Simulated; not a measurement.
# Ti (P6_3/mmc): electron–phonon coupling and resistivity, part 2 of 3

Wanted: the electron–phonon coupling λ, α²F(ω) and the phonon-limited resistivity of Ti (P6_3/mmc), on meshes from cheap to dear.

DFT PBE, scalar-relativistic, plane waves, PAW; PAW set soft_1.

So far. Step 2 (Relaxation): The largest force is now zero by symmetry and the largest stress component 0.013 GPa. Step 3 (Tight relaxation): The largest force is now zero by symmetry and the largest stress component 0.0049 GPa, small enough for phonons. The relaxed cell has a = 2.938, c = 4.653 Å (conventional setting).

## Step 4: Coupling and resistivity: q 3×3×2, k 9×9×6, scattering 12×12×8

Phonons, couplings and the Boltzmann equation in one run.

Contents of input.yaml:

```yaml
crystal:
  lattice:
    - [2.9375799371, 0.0, 0.0]
    - [-1.4687899685, 2.5440188512, 0.0]
    - [0.0, 0.0, 4.6525729284]
  atoms:
    - { symbol: Ti, position: [0.3333333333, 0.6666666667, 0.25] }
    - { symbol: Ti, position: [0.6666666667, 0.3333333333, 0.75] }
kpoints:
  mp_grid: { grid: [9, 9, 6] }
hamiltonian:
  xc: pbe
  pseudopotentials: { kind: paw, paw: { folder: soft_1 } }
scf:
  occupations: { method: methfessel_paxton, width: 0.2 }
output:
  eigenvalues: true
phonons:
  method: dfpt
  qmesh: [3, 3, 2]
  temperatures: { t_max: 1000, t_step: 50 }
  qpath:
    path:
      - [[0.0, 0.0, 0.0], [0.5, 0.0, 0.0], [0.33333333, 0.33333333, 0.0], [0.0, 0.0, 0.0], [0.0, 0.0, 0.5], [0.5, 0.0, 0.5], [0.33333333, 0.33333333, 0.5], [0.0, 0.0, 0.5]]
      - [[0.5, 0.0, 0.5], [0.5, 0.0, 0.0]]
    npoints: 6
  electrical_resistivity:
    mesh: [12, 12, 8]
    temperatures: [20.0, 50.0, 80.0, 100.0, 150.0, 200.0, 273.0, 300.0, 400.0, 500.0, 600.0, 800.0]
  superconductivity: { mesh: [12, 12, 8] }
```

The run is started by

```bash
$ dft run input.yaml --threads 16 --pin off --max-ram 92160MiB --backend cuda --events-out ev --progress --plain --runs-dir out --max-vram 78GiB
```

Numbers of over 12 decimals in the logs are rounded to 6 here.

What it wrote:

```text
[...]
Crystal: 2 atoms, lattice volume = 34.770 Å³
Basis set: ecut = 420 eV, 687 PW (Γ), exchange–correlation on 40×40×64 points (8 copies of the dense FFT grid, shifted against one another)
Bands: 16, of which v1, the nominal top of the filled ones, is band 12 counted from 1 (11 counted from 0)
Symmetry: 24 space group operations
k-points: 48 of 486
[...]
SCF iter   1: F=—  HF=-4999.734177 eV  |F-HF|=—  |Δ(HF+E_count)|=         —  Δρ=5.90e-2  dr2=1.27e0  ethr=3.10e-3  ⟨swp⟩=4.5  Hψ=6252  notcnv=0
automatic band count: the SCF goes on with 20 bands, as 16 were too few: they end inside the smearing window of the response
[...]
SCF iter   2: F=—  HF=-4999.472735 eV  |F-HF|=—  |Δ(HF+E_count)|=   2.61e-1  S|Δr|=    0.00e0  Δρ=3.44e-2  dr2=4.53e-1  ethr=3.10e-3  ⟨swp⟩=2.0  Hψ=1660  notcnv=0  defer=24
[...]
SCF iter   8: F=-4999.338646 eV  HF=-4999.338646 eV  |F-HF|=0.00e0  |Δ(HF+E_count)|=  2.27e-11  S|Δr|=    0.00e0  Δρ=5.70e-8  dr2=3.48e-13  ethr=1.00e-12  ⟨swp⟩=7.0  Hψ=3650  notcnv=0
SCF 1 converged in 8 iterations: F = -4999.338646 eV  dr2 = 3.48e-13
[...]
NSCF: frozen V_eff on 48 k-points, pencils in batches of 32, up to order 80
[...]
NSCF: frozen V_eff on 48 k-points
[...]
DFPT response loops at q = (0, 0, 0) (fractional): preconditioner auto → Kerker (q_TF=auto, 2.565 Å⁻¹) (partly filled bands, converged f_vac=0.000); β = 1.00, the filter's whole step (`scf.mixing.beta` (0.50) is not read by the response loops under this deck's `scf.mixing.preconditioner`; to damp them name `kerker` or `kerker_dos`, under which they read `scf.mixing.beta`, and type it under 1.00, their step now; both keys bind the ground state too); Anderson in place of MSR1; while a model of the screening serves, it and β = 1 on shorter waves in the place of filter and β
[...]
Bands: 20, of which v1, the nominal top of the filled ones, is band 12 counted from 1 (11 counted from 0)
[...]
SCF iter   1: F=—  HF=-4999.734177 eV  |F-HF|=—  |Δ(HF+E_count)|=         —  Δρ=5.90e-2  dr2=1.27e0  ethr=3.10e-3  ⟨swp⟩=4.5  Hψ=3452  notcnv=0
[...]
SCF iter   3: F=—  HF=-4999.338340 eV  |F-HF|=—  |Δ(HF+E_count)|=   1.34e-1  S|Δr|=    0.00e0  Δρ=1.49e-3  dr2=4.50e-4  ethr=1.89e-3  ⟨swp⟩=2.6  Hψ=1660  notcnv=0  defer=24
[...]
SCF 2 converged in 8 iterations: F = -4999.338646 eV  dr2 = 3.41e-13
[...]
SCF converged after 8 iterations
[...]
mean free path at 50 K (of a tensor a third of its trace): 84.0 nm by what each carries, 55.5 by the Fermi surface alone
  Hall coefficient in a weak field at 50 K (a third of the trace): 2.536e-10 m³/C (as a tensor it moves by 40.4 % between the two finest meshes); by each state's relaxation time: 1.602e-10 m³/C; by a constant relaxation time: -2.493e-11 m³/C
[...]
the resistivity times a path that all electrons share, by the Fermi surface of the deck's mesh alone (a third of the trace): 1.157e-15 Ω·m²
  not converged in the mesh (λ; λ_tr; the resistivity at 20 K by 182.11 %; the resistivity at 50 K by 39.09 %; the resistivity at 80 K by 27.00 %; the resistivity at 100 K by 26.09 %; the resistivity at 150 K by 24.99 %; the resistivity at 200 K by 24.14 %; the resistivity at 273 K by 23.14 %; the resistivity at 300 K by 22.82 %; the resistivity at 400 K by 21.64 %; the resistivity at 500 K by 20.42 %; the resistivit [...]
  vibrations of 18 cells: unjudged by the run; compare a larger repeat
  the changes of the potential over all sites missed a rigid shift's by 0.00 % (the site terms' by 0.00 %)
  at the force constants' own smearing the fine mesh and the k-points of their solves give squared frequencies that differ by 55.5 % of the larger at the most, at (0.3333, 0.3333, -0.5)
--- Superconductivity: potentials and phonons of a 3×3×2 supercell ---
           mesh         λ    ħω_log (meV)  μ* declared at (meV)
        12×12×8    0.5713          15.886               19.409
          6×6×4    0.6686          13.505               18.269
  λ by the species' shares of the modes' patterns: Ti 0.5713
  with the Fermi level up to 35.1 meV (the hardest mode) off, states and modes as they are: density of states 0.8424 to 1.0586 /eV of one spin and cell, λ 0.5208 to 0.6753
  transition temperature on the deck's mesh (K), isotropic and anisotropic, restricted to the Fermi surface (FSR) and over the full bandwidth (FBW), and the last with the density of states resolved in a narrower window:
        μ*   McMillan   Allen–Dynes      iso. FSR      iso. FBW    aniso. FSR    aniso. FBW  narrow window
      0.08      4.504         4.643         4.262         4.271         4.573         4.614          4.611
      0.10      3.617         3.718         3.318         3.323         3.648         3.678          3.673
      0.12      2.822         2.894         2.509         2.515         2.854         2.878          2.871
      0.13      2.460         2.521         2.155         2.162         2.505         2.528          2.519
      0.14      2.125         2.175         1.833         1.843         2.187         2.210          2.200
      0.16      1.532         1.565         1.286         1.301         1.642         1.666          1.653
      0.20      0.668         0.680         0.540         0.561         0.877         0.902          0.886
  isotope coefficients −∂ln Tc/∂ln M under μ* = 0.13, the force constants as they are, of the isotropic transitions restricted to the Fermi surface and over the full bandwidth: Ti 0.367 and 0.369
  gaps at the Fermi level over the full bandwidth under μ* = 0.1, 0.919 K: 0.303 to 0.740 meV
[...]
not converged in the mesh (λ, the transition temperature): between neighbouring meshes, the two finest first, λ moves by 17.02 % and the anisotropic transition temperature over the full bandwidth at μ* = 0.13 by 61.98 %; converged means that the two finest part by at most 2.00 % and 5.00 %
  vibrations of 18 cells: unjudged by the run; compare a larger repeat
[...]
```

The job ended after 28 s (1 × NVIDIA GB200 with 16 threads of Arm Neoverse V2, shared host; peak memory 2.1 GiB; 4 min of CPU time).

In the SCF lines HF is the Harris–Foulkes energy and dr2 the Hartree energy of the density residual, in eV; the loop may stop once dr2 is under the threshold and the program's other checks hold. Hψ counts applications of the Hamiltonian.

This step gave:

| Item | Value |
| --- | --- |
| zero-point energy | 0.06889 eV/cell |
| share of imaginary modes in the plain interpolation between solved wavevectors | 0 |
| highest frequency, solved or plainly interpolated | 286.8 cm⁻¹ |
| Debye temperature (second moment) | 360 K |
| resistivity at 300 K | 48.73 μΩ cm, mean of the axes |
| coupling constant λ | 0.5713 |
| density of states at the Fermi level | 0.9066 states/eV a spin and cell |
| log mean phonon energy ħω_log | 15.89 meV |
| transport coupling constant λ_tr | 0.6149, 0.6149, 0.6639 (xx, yy, zz) |
| Drude plasma energy | 3.893, 3.893, 3.785 eV (xx, yy, zz) |
| resistivity times mean free path | 12.15, 12.15, 10.41 × 10⁻¹⁶ Ω m² (xx, yy, zz) |
| second-moment phonon energy ħω₂ | 19.41 meV |
| coupling λ by branch | 0.193, 0.135, 0.0605, 0.067, 0.0571, 0.0591 (branches by rank of frequency) |

The Eliashberg function α²F has structure finer than the step of the table below, so its rows give means over 1 meV, whole bins alone (the curve runs from 0.137 to 35.0 meV). Peaks (meV: height): α²F 13.6: 0.405, 22.1: 0.248, 24.0: 0.306, 27.6: 0.261, 29.0: 0.403, 32.3: 0.22; α²F tr 13.6: 0.525, 24.0: 0.281, 29.0: 0.381, 32.3: 0.246.

Table of Eliashberg function α²F by phonon energy; means over each step:

```
phonon energy (meV)      α²F   α²F tr
                  1        0        0
                  2   1.2e-4   3.0e-5
                  3   6.2e-4   1.7e-4
                  4  0.00226   7.0e-4
                  5  0.00890  0.00650
                  6   0.0266   0.0277
                  7   0.0507   0.0583
                  8   0.0712   0.0853
                  9   0.0956    0.119
                 10    0.109    0.137
                 11    0.126    0.160
                 12    0.153    0.198
                 13    0.263    0.342
                 14    0.364    0.448
                 15    0.245    0.282
                 16    0.189    0.209
                 17    0.178    0.181
                 18    0.166    0.165
                 19    0.159    0.155
                 20    0.145    0.137
                 21    0.115    0.114
                 22    0.198    0.208
                 23    0.261    0.264
                 24    0.298    0.275
                 25    0.257    0.239
                 26    0.216    0.221
                 27    0.233    0.246
                 28    0.211    0.228
                 29    0.321    0.312
                 30    0.228    0.230
                 31    0.172    0.179
                 32    0.197    0.205
                 33   0.0970    0.106
                 34   0.0264   0.0264
```

Resistivity, by row:

```
T (K)  ρ_xx (μΩ cm)     ρ_yy     ρ_zz  ρ by Ziman's lowest order, mean  ρ by relaxation times, mean  within 2 % of the coarser mesh
   20       0.05632  0.05632  0.03499                           0.2369                      0.06061                              no
   50         2.151    2.151    1.944                             3.27                        1.947                              no
   80         6.937    6.937    7.103                            8.495                        6.346                              no
  100         10.68    10.68    11.25                            12.37                        9.835                              no
  150         20.22    20.22     21.8                            22.25                        18.79                              no
  200         29.49    29.49    31.92                            32.05                        27.49                              no
  273         42.65    42.65     46.1                            46.35                        39.79                              no
  300         47.47    47.47    51.24                            51.71                        44.27                              no
  400         65.31    65.31    70.01                            72.14                         60.8                              no
  500         83.29    83.29    88.54                            93.58                        77.34                              no
  600         101.5    101.5      107                            115.9                        93.94                              no
  800         138.2    138.2    143.5                            162.2                        127.3                              no
```

The run reports squared frequencies that differ by up to 56 % between the solve mesh and the fine mesh. By its own test the run is not converged in the mesh. λ = 0.571 and 48.7 μΩ cm at 300 K. The run's own test puts 23 % between its two finest meshes on the component of the resistivity at 300 K that moves most, so it is not converged. By the run's own test λ moves by 17 % between its two finest scattering meshes.

## Step 5: Electron–phonon run: q 3×3×2, k 12×12×6, scattering 18×18×8

The next rung changes the k mesh of the density and its response; the scattering mesh, which samples the Fermi surface.

input.yaml: that of step 4 with these lines changed.

```diff
@@ -9,3 +9,3 @@
 kpoints:
-  mp_grid: { grid: [9, 9, 6] }
+  mp_grid: { grid: [12, 12, 6] }
 hamiltonian:
@@ -27,4 +27,4 @@
   electrical_resistivity:
-    mesh: [12, 12, 8]
+    mesh: [18, 18, 8]
     temperatures: [20.0, 50.0, 80.0, 100.0, 150.0, 200.0, 273.0, 300.0, 400.0, 500.0, 600.0, 800.0]
-  superconductivity: { mesh: [12, 12, 8] }
+  superconductivity: { mesh: [18, 18, 8] }
```

What it wrote:

```text
[...]
Crystal: 2 atoms, lattice volume = 34.770 Å³
Basis set: ecut = 420 eV, 687 PW (Γ), exchange–correlation on 40×40×64 points (8 copies of the dense FFT grid, shifted against one another)
Bands: 16, of which v1, the nominal top of the filled ones, is band 12 counted from 1 (11 counted from 0)
Symmetry: 24 space group operations
k-points: 76 of 864
[...]
0.12      2.643         2.708         2.350         2.351         2.663         2.685          2.677
      0.13      2.291         2.345         2.006         2.010         2.323         2.345          2.335
      0.14      1.965         2.009         1.696         1.702         2.014         2.037          2.025
      0.16      1.395         1.424         1.172         1.184         1.487         1.511          1.498
      0.20      0.580         0.591         0.471         0.489         0.760         0.785          0.769
[...]
vibrations of 18 cells: unjudged by the run; compare a larger repeat
[...]
[key lines of the parts left out:]
SCF converged after 8 iterations
```

Run time: 40 s. Hardware: 1 × NVIDIA GB200 with 16 threads; peak memory 2.8 GiB; 6.7 min of CPU time.

Numbers from this step:

- zero-point energy: 0.06686 eV/cell
- highest frequency, solved or plainly interpolated: 281.6 cm⁻¹
- Debye temperature (second moment): 351 K
- resistivity at 300 K: 48.44 μΩ cm, mean of the axes
- coupling constant λ: 0.5592
- density of states at the Fermi level: 0.9017 states/eV a spin and cell
- log mean phonon energy ħω_log: 16.15 meV
- transport coupling constant λ_tr: 0.6056, 0.6056, 0.6489 (xx, yy, zz)
- Drude plasma energy: 3.803, 3.803, 3.796 eV (xx, yy, zz)
- resistivity times mean free path: 12.46, 12.46, 10.52 × 10⁻¹⁶ Ω m² (xx, yy, zz)
- second-moment phonon energy ħω₂: 19.57 meV
- coupling λ by branch: 0.186, 0.13, 0.0592, 0.0656, 0.0596, 0.0592 (branches by rank of frequency)

The run reports squared frequencies that differ by up to 66 % between the solve mesh and the fine mesh. By its own test the run is not converged in the mesh. λ = 0.559 and 48.4 μΩ cm at 300 K, against 0.571 and 48.7 in the run with q 3×3×2, k 9×9×6, scattering 12×12×8 (-2.1 % and -0.6 %). By the run's own test λ moves by 15 % between its two finest scattering meshes.

## Step 6: Coupling and resistivity: q 6×6×3, k 12×12×9, scattering 24×24×12

The next rung changes the q mesh, which sets the reach of the force constants and couplings; the k mesh of the density and its response; the scattering mesh, which samples the Fermi surface.

input.yaml, the sections that differ from step 5:

```yaml
kpoints:
  mp_grid: { grid: [12, 12, 9] }
phonons:
  method: dfpt
  qmesh: [6, 6, 3]
  temperatures: { t_max: 1000, t_step: 50 }
  qpath:
    path:
      - [[0.0, 0.0, 0.0], [0.5, 0.0, 0.0], [0.33333333, 0.33333333, 0.0], [0.0, 0.0, 0.0], [0.0, 0.0, 0.5], [0.5, 0.0, 0.5], [0.33333333, 0.33333333, 0.5], [0.0, 0.0, 0.5]]
      - [[0.5, 0.0, 0.5], [0.5, 0.0, 0.0]]
    npoints: 6
  electrical_resistivity:
    mesh: [24, 24, 12]
    temperatures: [20.0, 50.0, 80.0, 100.0, 150.0, 200.0, 273.0, 300.0, 400.0, 500.0, 600.0, 800.0]
  superconductivity: { mesh: [24, 24, 12] }
# crystal, hamiltonian, scf, output: as in step 5
```

What it wrote:

```text
[...]
Crystal: 2 atoms, lattice volume = 34.770 Å³
Basis set: ecut = 420 eV, 687 PW (Γ), exchange–correlation on 40×40×64 points (8 copies of the dense FFT grid, shifted against one another)
Bands: 16, of which v1, the nominal top of the filled ones, is band 12 counted from 1 (11 counted from 0)
Symmetry: 24 space group operations
k-points: 95 of 1296
[...]
0.12      2.515         2.575         2.235         2.235         2.515         2.539          2.529
      0.13      2.171         2.220         1.900         1.903         2.180         2.205          2.193
      0.14      1.853         1.894         1.598         1.605         1.878         1.903          1.890
      0.16      1.300         1.326         1.092         1.104         1.365         1.391          1.376
      0.20      0.523         0.532         0.426         0.443         0.664         0.691          0.673
[...]
vibrations of 108 cells: unjudged by the run; compare a larger repeat
[...]
[key lines of the parts left out:]
SCF converged after 8 iterations
```

The job ended after 1.7 min (1 × NVIDIA GB200 with 16 threads; peak memory 7.4 GiB).

Numbers from this step:

| Item | Value |
| --- | --- |
| zero-point energy | 0.06723 eV/cell |
| highest frequency, solved or plainly interpolated | 281.9 cm⁻¹ |
| resistivity at 300 K | 47.96 μΩ cm, mean of the axes |
| coupling constant λ | 0.5509 |
| density of states at the Fermi level | 0.899 states/eV a spin and cell |
| log mean phonon energy ħω_log | 16.28 meV |
| transport coupling constant λ_tr | 0.5991, 0.5991, 0.6461 (xx, yy, zz) |
| Drude plasma energy | 3.797, 3.797, 3.84 eV (xx, yy, zz) |
| resistivity times mean free path | 12.51, 12.51, 10.34 × 10⁻¹⁶ Ω m² (xx, yy, zz) |
| second-moment phonon energy ħω₂ | 19.64 meV |
| coupling λ by branch | 0.187, 0.122, 0.0564, 0.0677, 0.0593, 0.0581 (branches by rank of frequency) |

By its own test the run is not converged in the mesh. λ = 0.551 and 48.0 μΩ cm at 300 K, against 0.559 and 48.4 in the run with q 3×3×2, k 12×12×6, scattering 18×18×8 (-1.5 % and -1.0 %).

## Step 7: Electron–phonon run: q 6×6×3, k 18×18×12, scattering 30×30×16

The next rung changes the k mesh of the density and its response; the scattering mesh, which samples the Fermi surface.

input.yaml: that of step 6 with these lines changed.

```diff
@@ -9,3 +9,3 @@
 kpoints:
-  mp_grid: { grid: [12, 12, 9] }
+  mp_grid: { grid: [18, 18, 12] }
 hamiltonian:
@@ -27,4 +27,4 @@
   electrical_resistivity:
-    mesh: [24, 24, 12]
+    mesh: [30, 30, 16]
     temperatures: [20.0, 50.0, 80.0, 100.0, 150.0, 200.0, 273.0, 300.0, 400.0, 500.0, 600.0, 800.0]
-  superconductivity: { mesh: [24, 24, 12] }
+  superconductivity: { mesh: [30, 30, 16] }
```

What it wrote:

```text
[...]
Crystal: 2 atoms, lattice volume = 34.770 Å³
Basis set: ecut = 420 eV, 687 PW (Γ), exchange–correlation on 40×40×64 points (8 copies of the dense FFT grid, shifted against one another)
Bands: 16, of which v1, the nominal top of the filled ones, is band 12 counted from 1 (11 counted from 0)
Symmetry: 24 space group operations
k-points: 259 of 3888
[...]
0.12      2.510         2.570         2.229         2.234         2.504         2.535          2.524
      0.13      2.165         2.215         1.895         1.902         2.170         2.200          2.188
      0.14      1.848         1.888         1.593         1.603         1.867         1.897          1.884
      0.16      1.296         1.322         1.088         1.101         1.354         1.384          1.368
      0.20      0.520         0.529         0.423         0.440         0.654         0.683          0.665
[...]
vibrations of 108 cells: unjudged by the run; compare a larger repeat
[...]
[key lines of the parts left out:]
SCF converged after 8 iterations
```

Run time: 2.6 min. Hardware: 1 × NVIDIA GB200 with 16 threads; peak memory 17 GiB.

This step gave:

```yaml
zero_point_energy: 0.06739 eV/cell
highest_frequency_solved_or_plainly_interpolated: 283.1 cm⁻¹
debye_temperature_second_moment: 352 K
resistivity_at_300_k: 47.93 μΩ cm, mean of the axes
coupling_constant_lambda: 0.5505
density_of_states_at_the_fermi_level: 0.8991 states/eV a spin and cell
log_mean_phonon_energy_omega_log: 16.3 meV
transport_coupling_constant_lambda_tr: 0.6005, 0.6005, 0.6468 (xx, yy, zz)
drude_plasma_energy: 3.78, 3.78, 3.876 eV (xx, yy, zz)
resistivity_times_mean_free_path: 12.7, 12.7, 10.11 × 10⁻¹⁶ Ω m² (xx, yy, zz)
second_moment_phonon_energy_omega: 19.68 meV
coupling_lambda_by_branch: 0.187, 0.121, 0.0565, 0.0688, 0.0594, 0.0582 (branches by rank of frequency)
```

By its own test the run is not converged in the mesh. λ = 0.550 and 47.9 μΩ cm at 300 K, against 0.551 and 48.0 in the run with q 6×6×3, k 12×12×9, scattering 24×24×12 (-0.1 % and -0.1 %).

(Part 2 of 3 ends here.)

[Logs are printed without paths, hosts, clocks, repeated set-up lines and the standing remarks that a program may print on its own settings, such as how far it seeks lower states.]

[Hosts, paths, dates, database ids (printed as entryN), source tags and the programs' standing remarks are cut or masked in the printed files.]
